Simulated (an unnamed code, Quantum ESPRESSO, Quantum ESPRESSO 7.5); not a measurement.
## puckered GeS, 1 layer in an electric field

How does puckered GeS, 1 layer respond to a gate-like field without added charge?

Method: plane-wave DFT, LDA, GBRV ultrasoft pseudopotentials (geometry and cross-check by the unnamed code with PAW datasets; geometry under PBE), in Quantum ESPRESSO 7.5.

### 1. Starting point

The cell holds 4 atoms: 2 Ge and 2 S. Cell: a = 4.470 Å, b = 3.670 Å, c = 19.440 Å, α = 90.0°, β = 90.0°, γ = 90.0°. It derives from GeS. Vacuum lies along c.

### 2. Relaxation with the unnamed code

The geometry comes first, from a plane-wave PAW code, so that the later runs on this slab share one structure.

input.yaml

```yaml
crystal:
  lattice:
    - [4.47, 0.0, 0.0]
    - [0.0, 3.67, 0.0]
    - [0.0, 0.0, 19.44]
  atoms:
    - { symbol: Ge, position: [0.06, 0.0, 0.4372427984] }
    - { symbol: S, position: [0.44, 0.5, 0.4423868313] }
    - { symbol: S, position: [0.94, 0.0, 0.5576131687] }
    - { symbol: Ge, position: [0.56, 0.5, 0.5627572016] }
kpoints:
  mp_grid: { grid: [8, 8, 1] }
hamiltonian:
  xc: pbe
scf:
  occupations: { method: fermi_dirac, width: 0.05 }
  convergence: { dr2_threshold: 1.0e-08 }
efield:
  axis: 3
  dipole_correction: true
  ramp_position: 0.97
  ramp_width: 0.04
relax:
  f_tol: 0.01
  cell: { fix: [c, alpha, beta] }
output:
  write_potential: true
  write_density: true
  volumetric_format: npy
```

The run is started by

```sh
$ dft run input.yaml --threads 4 --pin off --max-ram 8192MiB --backend cpu --events-out ev --progress --plain --runs-dir out
```

Numbers of over 12 decimals in the logs are rounded to 6 here.

The program printed:

```text
Warning: relax.cell: scf.convergence.dr2_threshold = 1e-8 eV is looser than the 4e-10 eV advised for a relaxation that steers and ends on the stress (1e-10 eV for each atom of the cell: 4). What an SCF threshold leaves in a stress goes as its square root, and in the free energy as the threshold itself, and one threshold admits the most on a small cell: [figures from the program's tests cut] Set scf.convergence.dr2_threshold to 4e-10 eV or tighter. The threshold is an SCF's pass mark: one that does not reach it within its budget of iterations ends unconverged, or closes short of it on a stop that the run arms, and scf.convergence.dr2_threshold's page says what that costs each kind of run
Engine: dft, aarch64-unknown-linux-gnu
Pseudopotentials: kind: paw
Pseudopotential: Ge, paw, valence charge 14, recommended cutoff 420 eV (normal), Ge.paw
Pseudopotential: S, paw, valence charge 6, recommended cutoff 420 eV (normal), S.paw
Functional definition: PBE
  parameter kappa = 0.804
  parameter beta = 0.066725
  exchange = pbe_x(kappa = kappa, mu = beta*pi^2/3)
  correlation = pbe_c(beta = beta)
Crystal: 4 atoms, lattice volume = 318.911 Å³
Basis set: ecut = 420 eV, 6271 PW (Γ), exchange–correlation on 60×50×270 points (8 copies of the dense FFT grid, shifted against one another)
Bands: 24, of which v1, the nominal top of the filled ones, is band 20 counted from 1 (19 counted from 0)
Symmetry: 2 space group operations
k-points: 25 of 64 (time reversal used)
Non-local potential: Ge, projectors of the file, l = 0: 2, l = 1: 2, l = 2: 3, l = 3: 1
Non-local potential: S, projectors of the file, l = 0: 2, l = 1: 2, l = 2: 2
PAW form: soft (Blöchl's): semilocal exchange-correlation on the pseudo side does not see the compensation charge
PAW one-centre angular grid: Ge, 590 points (default); XC on 64 Gauss nodes
PAW one-centre angular grid: S, 110 points (default); XC on 64 Gauss nodes
Initial density: superposition of atomic densities (neutral atoms: chi_scale 0, normalization atom), corrected by the library's trained network
Initial wavefunctions: pseudopotential atomic-orbital guess
Functional: x = pbe(κ = 0.804, μ = 0.219515), c = pbe(β = 0.066725)
SCF iter   1: F=—  HF=-10395.019679 eV  |F-HF|=—  |Δ(HF+E_count)|=         —  Δρ=1.28e-3  dr2=8.48e-3  ethr=1.77e-3  p=-0.000 e·Å  D=-3.36e-5 V/Å  ΔV_dip=0.00 eV  dr2_dipole=2.81e-8  V_vac-E_F(+/−)=4.41/4.41 eV  ⟨swp⟩=6.8  Hψ=2909  notcnv=0
efield: sawtooth ramp at fractional position 0.9700 (set: `efield.ramp_position`, or a place that a band, a saddle search or an elastic batch's reference lends), width 0.0400; the density the first Hamiltonian is built on has a dipole p = -0.000 e·Å; the dipole correction subtracts the counter field D = -3.36e-5 V/Å, which shifts the + side's vacuum level by +0.00 eV against the − side's; the planar-averaged density in the ramp window peaks in size at 1.4e-5 e/Å³
preconditioner: auto → Resta (q_TF=auto, 1.930 Å⁻¹)  ε∞=2.2  [insulator: Δε(μ)=1.526 eV  Ē_g=8.571 eV  σ=0.050 eV  W_gap=1.00  n_scr=38 (ndim 8)  ℏωp=9.3 eV  f_vac=0.675  D(μ)=0.00/eV (n_scr^D=0)  ε∞_Penn≈2.2  vacuum switching on, ρ_ref=5.3e-3 e/Å³]
SCF iter   2: F=—  HF=-10395.018736 eV  |F-HF|=—  |Δ(HF+E_count)|=   9.43e-4  Δρ=5.58e-4  dr2=1.55e-3  ethr=2.12e-5  p=0.000 e·Å  D=1.31e-5 V/Å  ΔV_dip=-0.00 eV  dr2_dipole=5.50e-8  V_vac-E_F(+/−)=4.36/4.36 eV  ⟨swp⟩=2.9  Hψ=1306  notcnv=0
SCF iter   3: F=—  HF=-10395.019108 eV  |F-HF|=—  |Δ(HF+E_count)|=   3.71e-4  Δρ=1.92e-4  dr2=2.03e-4  ethr=3.87e-6  p=-0.000 e·Å  D=-9.83e-5 V/Å  ΔV_dip=0.00 eV  dr2_dipole=4.31e-7  V_vac-E_F(+/−)=4.30/4.30 eV  ⟨swp⟩=3.0  Hψ=1100  notcnv=0
SCF iter   4: F=—  HF=-10395.019116 eV  |F-HF|=—  |Δ(HF+E_count)|=   8.87e-6  Δρ=6.39e-5  dr2=2.89e-5  ethr=5.08e-7  p=0.000 e·Å  D=9.97e-5 V/Å  ΔV_dip=-0.00 eV  dr2_dipole=8.93e-7  V_vac-E_F(+/−)=4.28/4.28 eV  ⟨swp⟩=2.0  Hψ=1100  notcnv=0
SCF iter   5: F=—  HF=-10395.019148 eV  |F-HF|=—  |Δ(HF+E_count)|=   3.20e-5  Δρ=2.90e-5  dr2=1.09e-5  ethr=7.22e-8  p=-0.000 e·Å  D=-2.08e-4 V/Å  ΔV_dip=0.00 eV  dr2_dipole=2.50e-6  V_vac-E_F(+/−)=4.28/4.27 eV  ⟨swp⟩=3.0  Hψ=1088  notcnv=0
SCF iter   6: F=—  HF=-10395.019148 eV  |F-HF|=—  |Δ(HF+E_count)|=   6.63e-7  Δρ=1.82e-5  dr2=3.71e-6  ethr=2.72e-8  p=0.000 e·Å  D=9.95e-5 V/Å  ΔV_dip=-0.00 eV  dr2_dipole=8.52e-7  V_vac-E_F(+/−)=4.27/4.27 eV  ⟨swp⟩=2.0  Hψ=732  notcnv=0
SCF iter   7: F=—  HF=-10395.019101 eV  |F-HF|=—  |Δ(HF+E_count)|=   4.65e-5  Δρ=7.59e-6  dr2=3.71e-7  ethr=9.29e-9  p=0.000 e·Å  D=1.50e-5 V/Å  ΔV_dip=-0.00 eV  dr2_dipole=5.55e-8  V_vac-E_F(+/−)=4.27/4.27 eV  ⟨swp⟩=2.0  Hψ=681  notcnv=0
SCF iter   8: F=—  HF=-10395.019101 eV  |F-HF|=—  |Δ(HF+E_count)|=   1.71e-7  Δρ=1.93e-6  dr2=2.06e-8  ethr=9.26e-10  p=-0.000 e·Å  D=-7.65e-6 V/Å  ΔV_dip=0.00 eV  dr2_dipole=2.99e-9  V_vac-E_F(+/−)=4.27/4.27 eV  ⟨swp⟩=2.0  Hψ=753  notcnv=0
SCF iter   9: F=-10395.019101 eV  HF=-10395.019101 eV  |F-HF|=4.78e-10  |Δ(HF+E_count)|=   3.76e-8  Δρ=3.86e-7  dr2=4.37e-10  ethr=2.50e-11  p=-0.000 e·Å  D=-1.36e-5 V/Å  ΔV_dip=0.00 eV  dr2_dipole=4.06e-11  V_vac-E_F(+/−)=4.27/4.27 eV  ⟨swp⟩=8.0  Hψ=3679  notcnv=0
SCF 1 converged in 9 iterations: F = -10395.019101 eV  dr2 = 4.37e-10
  greatest PAW one-centre occupation: 0.998 electrons in one spin orbital (limit 2), on the Ge atom at site 0 (counted from 0), in its partial waves of l = 2
relax step   1: F+E_penalty+E_count = -10395.01910146 eV  Δ(F+E_penalty+E_count) = +0.000e0 eV  max|allowed force component| = 1.572e-1 eV/Å  Δτ_max = 0.0000 Å  P = -0.103 GPa  Ω = 318.911 Å³  fix = [c, alpha, beta]  reactions: c +0.110 GPa; beta +0.000 GPa/rad  (9 SCF iters, accepted)
Crystal: 4 atoms, lattice volume = 318.410 Å³
Basis set: ecut = 420 eV, 6239 PW (Γ), exchange–correlation on 60×50×270 points (8 copies of the dense FFT grid, shifted against one another)
Initial density: handed on by an earlier stage of this run
Initial wavefunctions: those handed on with the density
iter 1 solved again at ethr=6.23e-6 eV; its pass at ethr=3.10e-3 eV (dr2=2.49e-3 eV) is discarded
SCF iter   1: F=—  HF=-10395.031547 eV  |F-HF|=—  |Δ(HF+E_count)|=         —  Δρ=1.07e-3  dr2=2.66e-3  ethr=6.23e-6  p=-0.000 e·Å  D=-6.22e-6 V/Å  ΔV_dip=0.00 eV  dr2_dipole=3.20e-10  V_vac-E_F(+/−)=4.26/4.26 eV  ⟨swp⟩=2.3  Hψ=3600  notcnv=0
[...]
relax step   5: F+E_penalty+E_count = -10395.03610107 eV  Δ(F+E_penalty+E_count) = -9.580e-4 eV  max|allowed force component| = 5.364e-3 eV/Å  Δτ_max = 0.0217 Å  P = -0.020 GPa  Ω = 320.487 Å³  energy of the carried Pulay correction = -4.870e-5 eV  fix = [c, alpha, beta]  reactions: c -0.001 GPa; beta -0.000 GPa/rad  (8 SCF iters, accepted)
[...]
relax step   6: F+E_penalty+E_count = -10395.03634326 eV  Δ(F+E_penalty+E_count) = -2.422e-4 eV  max|allowed force component| = 1.135e-2 eV/Å  Δτ_max = 0.0058 Å  P = -0.017 GPa  Ω = 321.069 Å³  energy of the carried Pulay correction = -6.666e-5 eV  fix = [c, alpha, beta]  reactions: c -0.015 GPa; beta +0.000 GPa/rad  (7 SCF iters, accepted)
[...]
relax step   7: F+E_penalty+E_count = -10395.03638148 eV  Δ(F+E_penalty+E_count) = -3.822e-5 eV  max|allowed force component| = 6.843e-3 eV/Å  Δτ_max = 0.0036 Å  P = +0.007 GPa  Ω = 320.996 Å³  energy of the carried Pulay correction = -6.439e-5 eV  fix = [c, alpha, beta]  reactions: c +0.008 GPa; beta -0.000 GPa/rad  (7 SCF iters, accepted)
Basis set: ecut = 420 eV, 6263 PW (Γ), exchange–correlation on 64×50×270 points (8 copies of the dense FFT grid, shifted against one another)
Initial wavefunctions: pseudopotential atomic-orbital guess (no wavefunctions were taken with the density)
iter 1 solved again at ethr=1.78e-7 eV; its pass at ethr=3.10e-3 eV (dr2=7.10e-5 eV) is discarded
SCF iter   1: F=—  HF=-10395.026320 eV  |F-HF|=—  |Δ(HF+E_count)|=         —  Δρ=2.42e-4  dr2=4.47e-6  ethr=1.78e-7  p=0.000 e·Å  D=6.54e-7 V/Å  ΔV_dip=-0.00 eV  dr2_dipole=8.18e-12  V_vac-E_F(+/−)=4.23/4.23 eV  ⟨swp⟩=3.9  Hψ=4823  notcnv=0
efield: sawtooth ramp at fractional position 0.9700 (set: `efield.ramp_position`, or a place that a band, a saddle search or an elastic batch's reference lends), width 0.0400; the density the first Hamiltonian is built on has a dipole p = 0.000 e·Å; the dipole correction subtracts the counter field D = 6.54e-7 V/Å, which shifts the + side's vacuum level by -0.00 eV against the − side's; the planar-averaged density in the ramp window peaks in size at 1.6e-6 e/Å³
preconditioner: auto → Resta (q_TF=auto, 1.928 Å⁻¹)  ε∞=2.2  [insulator: Δε(μ)=1.785 eV  Ē_g=8.597 eV  σ=0.050 eV  W_gap=1.00  n_scr=38 (ndim 8)  ℏωp=9.3 eV  f_vac=0.675  D(μ)=0.00/eV (n_scr^D=0)  ε∞_Penn≈2.2  vacuum switching on, ρ_ref=5.4e-3 e/Å³]
SCF iter   2: F=—  HF=-10395.032975 eV  |F-HF|=—  |Δ(HF+E_count)|=   6.66e-3  Δρ=1.21e-4  dr2=1.02e-6  ethr=1.12e-8  p=0.000 e·Å  D=1.07e-6 V/Å  ΔV_dip=-0.00 eV  dr2_dipole=8.52e-13  V_vac-E_F(+/−)=4.23/4.23 eV  ⟨swp⟩=3.0  Hψ=945  notcnv=0
SCF iter   3: F=—  HF=-10395.036324 eV  |F-HF|=—  |Δ(HF+E_count)|=   3.35e-3  Δρ=1.48e-5  dr2=5.08e-8  ethr=2.55e-9  p=0.000 e·Å  D=7.39e-7 V/Å  ΔV_dip=-0.00 eV  dr2_dipole=1.19e-10  V_vac-E_F(+/−)=4.23/4.23 eV  ⟨swp⟩=3.0  Hψ=959  notcnv=0
SCF iter   4: F=—  HF=-10395.036452 eV  |F-HF|=—  |Δ(HF+E_count)|=   1.28e-4  Δρ=1.69e-6  dr2=7.88e-9  ethr=2.50e-11  p=0.000 e·Å  D=5.10e-6 V/Å  ΔV_dip=-0.00 eV  dr2_dipole=5.08e-10  V_vac-E_F(+/−)=4.23/4.23 eV  ⟨swp⟩=12.4  Hψ=4652  notcnv=0
SCF iter   5: F=-10395.036455 eV  HF=-10395.036455 eV  |F-HF|=1.33e-7  |Δ(HF+E_count)|=   2.61e-6  Δρ=4.87e-7  dr2=2.79e-9  ethr=1.97e-11  p=-0.000 e·Å  D=-1.13e-6 V/Å  ΔV_dip=0.00 eV  dr2_dipole=6.11e-10  V_vac-E_F(+/−)=4.23/4.23 eV  ⟨swp⟩=6.1  Hψ=3748  notcnv=0
SCF 8 converged in 5 iterations: F = -10395.036455 eV  dr2 = 2.79e-9
relax step   8: F+E_penalty+E_count = -10395.03645520 eV  Δ(F+E_penalty+E_count) = -7.372e-5 eV  max|allowed force component| = 6.843e-3 eV/Å  Δτ_max = 0.0000 Å  P = +0.007 GPa  Ω = 320.996 Å³  fix = [c, alpha, beta]  reactions: c +0.008 GPa; beta -0.000 GPa/rad  stress off target by 9.09e-3 GPa on what of the cell is left free  SCF on the basis re-selected at this cell (its energy is not comparable with the rows above)  (5 SCF iters)
basis re-selected at this cell: Δ(F+E_penalty+E_count) = -7.372e-5 eV, ΔP = +0.000 GPa vs the last step (what re-selecting the basis moved, of the pressure what is left beyond the Pulay correction that the steps carried, after the strain that the cell walked since its last selection, with what the two solves' SCF thresholds leave and, on support functions, any second-order correction that the steps lacked; it is no measure of the basis error at this ecutwfc). The dense FFT grid was sized anew with the basis: this SCF ran on 32×25×135 points, the steps before it on 30×25×135, so part of this shift can come from that change (see relax.cell in the input reference). [rest of the remark cut]
WARN: The input density's exchange-correlation potential varies sharply where the density is thin. Do not read a vacuum level from v_tot or v_xc, or from such a field of the output density. On a cell that repeats whose density bears no net charge and no dipole along the vacuum's axis use v_es (v_loc + v_h of the components); under efield.dipole_correction with no amplitude use v_es + v_field, which holds any external [...]
SCF converged after 5 iterations
Free energy (F): -10395.036455 eV
Harris-Foulkes:  -10395.036455 eV  (|F-HF|=1.33e-7)
Internal energy: -10395.036455 eV  (E = F + TS)
E sigma→0 (E₀):  -10395.036455 eV
Fermi energy:    -1.065675 eV
Dipole field:    D = 0.000025 V/Å  (p = 0.000045 e·Å, saw-weighted, corrected)
Work function:   Φ+ = 4.2327 eV   Φ− = 4.2331 eV
Levels:          The Fermi level and band energies are counted from a zero that moves with the ramp; work functions are not
--- Per-component energies (eV) ---
  E_band       = -665.315052
  E_kinetic    = 430.414543
  E_local      = -22061.943311  (includes V_loc(G=0)·N_el)
  E_nonlocal   = 885.713208
  E_hartree    = 10499.619541
  E_xc         = -343.465470
  E_vxc        = -300.925379  (∫ρ·V_xc dr)
  E_paw        = -5230.613139  (= ΣΔE_a)
  E_vpaw       = -617.815050  (= ΣTr[D̂ρ^β])
  E_aug_tail   = 0.000646  (compensation charges beyond the density's cutoff)
  E_efield     = 0.000000  (sawtooth field / dipole correction)
  E_vefield    = -0.000195  (∫n·V_field dr)
  E_ewald      = 5425.237527
  E_smearing   = -0.000000  (= −TS)
  E_closure    = -0.000000  (closes the sum)
  Σ components = -10395.036455   (vs F -10395.036455, Δ=0.00e0)
--- Forces (eV/Å), atoms counted from 1 ---
  atom   1  Ge    -0.00673216    -0.00000000    -0.00556679
  atom   2  S      0.00665208     0.00000000    -0.00071935
  atom   3  S      0.00684179     0.00000000     0.00075939
  atom   4  Ge    -0.00676473    -0.00000000     0.00551860
  max |Σ_I F_I| component: 8.16e-6 eV/Å
--- Stress (GPa, compression-positive) ---
        0.009090      -0.000000       0.000080
       -0.000000       0.003020       0.000000
        0.000080       0.000000       0.007912
  P = ⅓ Tr σ = 0.0067 GPa (0.067 kbar)
--- Band table (eV; the first three rows and the last of 25) ---
  k-point 0: bands = [... 16 lower, -4.6470, -3.3518, -3.3473, -1.9589, -0.0692, 1.0219, 1.5755, 2.4943]
  k-point 1: bands = [... 16 lower, -4.8964, -3.7316, -3.1204, -2.0287, 0.0660, 1.3178, 1.6724, 2.2332]
  k-point 2: bands = [... 16 lower, -4.7446, -3.9759, -2.9468, -2.2801, 0.3012, 0.4574, 1.7544, 1.7745]
  k-point 24: bands = [... 16 lower, -5.4802, -5.4801, -2.9817, -2.9817, 1.5956, 1.5957, 2.5847, 2.5848]
--- Relaxed structure (7 steps of the walk, 7 accepted, 1 SCFs on fresh bases) ---
  F+E_penalty+E_count = -10395.03645520 eV   max|allowed force component| = 6.843e-3 eV/Å   (the final SCF, on the basis selected at the relaxed cell)
  cell:  # Å, volume = 320.9956 Å³
    - [4.543591, 0.0, 0]
    - [0.0, 3.634157, 0.0]
    - [0, 0.0, 19.44]
  atoms:
    - { symbol: Ge, position: [0.069608, 0.0, 0.433871] }
    - { symbol: S, position: [0.430398, 0.500000, 0.445724] }
    - { symbol: S, position: [0.930390, 0.0, 0.554276] }
    - { symbol: Ge, position: [0.569604, 0.500000, 0.566129] }
```

Run time: 37 s. Hardware: 4 threads of Arm Neoverse V1, shared host; peak memory 0.63 GiB.

Step by step:

| step | energy less that of the first step (eV) | largest force component (eV/Å) | pressure (GPa) | volume (Å³) |
| --- | --- | --- | --- | --- |
| 1 | 0.0000 | 0.1572 | -0.10 | 318.91 |
| 2 | -0.0122 | 0.0816 | -0.06 | 318.41 |
| 3 | -0.0157 | 0.0107 | -0.01 | 317.11 |
| 4 | -0.0160 | 0.0094 | -0.03 | 318.14 |
| 5 | -0.0170 | 0.0054 | -0.02 | 320.49 |
| 6 | -0.0172 | 0.0113 | -0.02 | 321.07 |
| 7 | -0.0173 | 0.0068 | 0.01 | 321.00 |
| 8* | -0.0174 | 0.0068 | 0.01 | 321.00 |

Relaxation steps marked * repeat the geometry before them on a plane-wave basis chosen anew for their cell, so energy and pressure can jump there.

| cell as run | before | after | change |
| --- | --- | --- | --- |
| a (Å) | 4.470 | 4.544 | +1.6 % |
| b (Å) | 3.670 | 3.634 | -1.0 % |

The atoms that moved most (Å, along periodic axes as changes of fractional coordinates times the final cell, across vacuum about the mean position):

| atom | dx | dy | dz | length |
| --- | --- | --- | --- | --- |
| Ge1 | 0.044 | 0.000 | -0.066 | 0.079 |
| Ge4 | 0.044 | 0.000 | 0.066 | 0.079 |
| S3 | -0.044 | 0.000 | -0.065 | 0.078 |
| S2 | -0.044 | 0.000 | 0.065 | 0.078 |

Final coordinates:

```cif
data_structure
_symmetry_space_group_name_H-M 'P 1'
_symmetry_Int_Tables_number 1
_cell_length_a 4.5436
_cell_length_b 3.6342
_cell_length_c 19.4400
_cell_angle_alpha 90.000
_cell_angle_beta 90.000
_cell_angle_gamma 90.000
_cell_volume 321.00
loop_
_atom_site_label
_atom_site_type_symbol
_atom_site_fract_x
_atom_site_fract_y
_atom_site_fract_z
_atom_site_occupancy
Ge1 Ge 0.06961 0.00000 0.43387 1
S2 S 0.43040 0.50000 0.44572 1
S3 S 0.93039 0.00000 0.55428 1
Ge4 Ge 0.56960 0.50000 0.56613 1
```

This step gave:

```
free energy                                                      : -10395.0365 eV
Fermi energy                                                     : -1.066 eV
gap by band count                                                : 1.785 eV
symmetry operations                                              : 2
dipole along the normal                                          : 4.46e-5 e·Å
vacuum level at the upper face over a Fermi level inside the gap : 4.233 eV
vacuum level at the lower face over a Fermi level inside the gap : 4.233 eV
```

(Continued in part 2 of 6.)

[Logs are printed without paths, hosts, clocks, repeated set-up lines and the standing remarks that a program may print on its own settings, such as how far it seeks lower states.]

[Hosts, paths, dates, database ids (printed as entryN), source tags and the programs' standing remarks are cut or masked in the printed files.]

[Maps of the electrostatic potential energy from the unnamed code leave out the sawtooth potential of an applied field or a dipole correction, so their vacuum need not be flat; planar profiles and work functions include it.]
